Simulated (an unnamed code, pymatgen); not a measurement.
# From a powder pattern to the unit cell

Radiation: neutrons of λ = 1.494 Å. One phase. It contains La, Si and Be.

Calculated pattern (pymatgen): kinematic powder neutron diffraction, constant wavelength, bound coherent scattering lengths of natural elements, Lorentz factor 1/(sin² θ cos θ), nuclear scattering alone, no thermal factor. Listed are the 25 strongest lines between 10° and 75°.

```
2θ (°)      I
18.899   35.5
30.002    8.4
30.851   11.9
33.822   33.6
36.074    7.2
38.338   37.6
41.031   19.6
41.350  100.0
43.266   83.9
45.228    5.7
47.182   55.1
47.602   61.5
51.262   11.2
52.038    6.0
59.166   37.7
59.306   25.5
60.795    5.9
62.352   33.4
63.430   11.6
64.230   28.7
64.277   18.9
68.456   44.6
71.150   41.7
72.853    7.4
73.040    5.1
```

Q: What are the crystal system, the lattice parameters and the possible space groups?

A cell with orthorhombic axes accounts for every line: 1/d² = h²/a² + k²/b² + l²/c². Least squares over the listed lines gives 1/a² = 0.042952, 1/b² = 0.012076 and 1/c² = 0.071757 Å⁻².

```
2θ (°)  1/d² obs  hkl  1/d² calc
18.899   0.04830  020    0.04830
30.002   0.12006  021    0.12006
30.851   0.12679  111    0.12678
33.822   0.15164  130    0.15163
36.074   0.17181  200    0.17181
38.338   0.19322  040    0.19321
41.031   0.22011  220    0.22011
41.350   0.22339  131    0.22339
43.266   0.24356  201    0.24356
45.228   0.26497  041    0.26497
47.182   0.28703  002    0.28703
47.602   0.29186  221    0.29187
51.262   0.33533  022    0.33533
52.038   0.34485  150    0.34485
```

(The table shows the first 14 lines; the rest index alike.) Cell: a = 4.8251 Å, b = 9.1000 Å, c = 3.7331 Å; volume 163.9 Å³. The axes may be named in another order, which changes the symbols below.

All indices obey h+k=2n, so the lattice is C-centred (C). The space group sets no further condition on zones or rows. Absences alone leave C222, Cmm2, C2mm, Cm2m and Cmmm; intensities must choose among them. The listed lines don't settle it: they also obey conditions that the true group lacks (for one, 00l: l=2n), since the lines that break them are weak, overlapped or out of range. Groups such as C222_1, each with conditions of its own, can't be excluded from this list.

The lines alone don't give the cell's content. In the model, 2 formula units of LaBe4Si fill the cell, 13.7 Å³ a site, density 4.11 g/cm³.

Structure used (LaBe4Si, Cmmm (no. 65)):

| site | atom | x | y | z |
| --- | --- | --- | --- | --- |
| 2a | La | 0 | 0 | 0 |
| 2c | Si | 1/2 | 0 | 1/2 |
| 4f | Be | 1/4 | 1/4 | 1/2 |
| 4i | Be | 0 | 0.3074 | 0 |

A made-up structure: cell and coordinates come from a PBE relaxation of a made-up starting structure.

Wall times of the underlying runs (LaBe4Si), all on 4 threads of Arm Neoverse V2, shared host:

| program | run | level | atoms | k-mesh | cutoff | wall time |
| --- | --- | --- | --- | --- | --- | --- |
| pymatgen | neutron powder pattern | – | – | – | – | 1.1 s |
| unnamed code | cell relaxation | PBE | 6 | 6×6×7 | 420 eV | 10 s |

[Logs are printed without paths, hosts, clocks, repeated set-up lines and the standing remarks that a program may print on its own settings, such as how far it seeks lower states.]

[A formula made up here can match a known compound.]
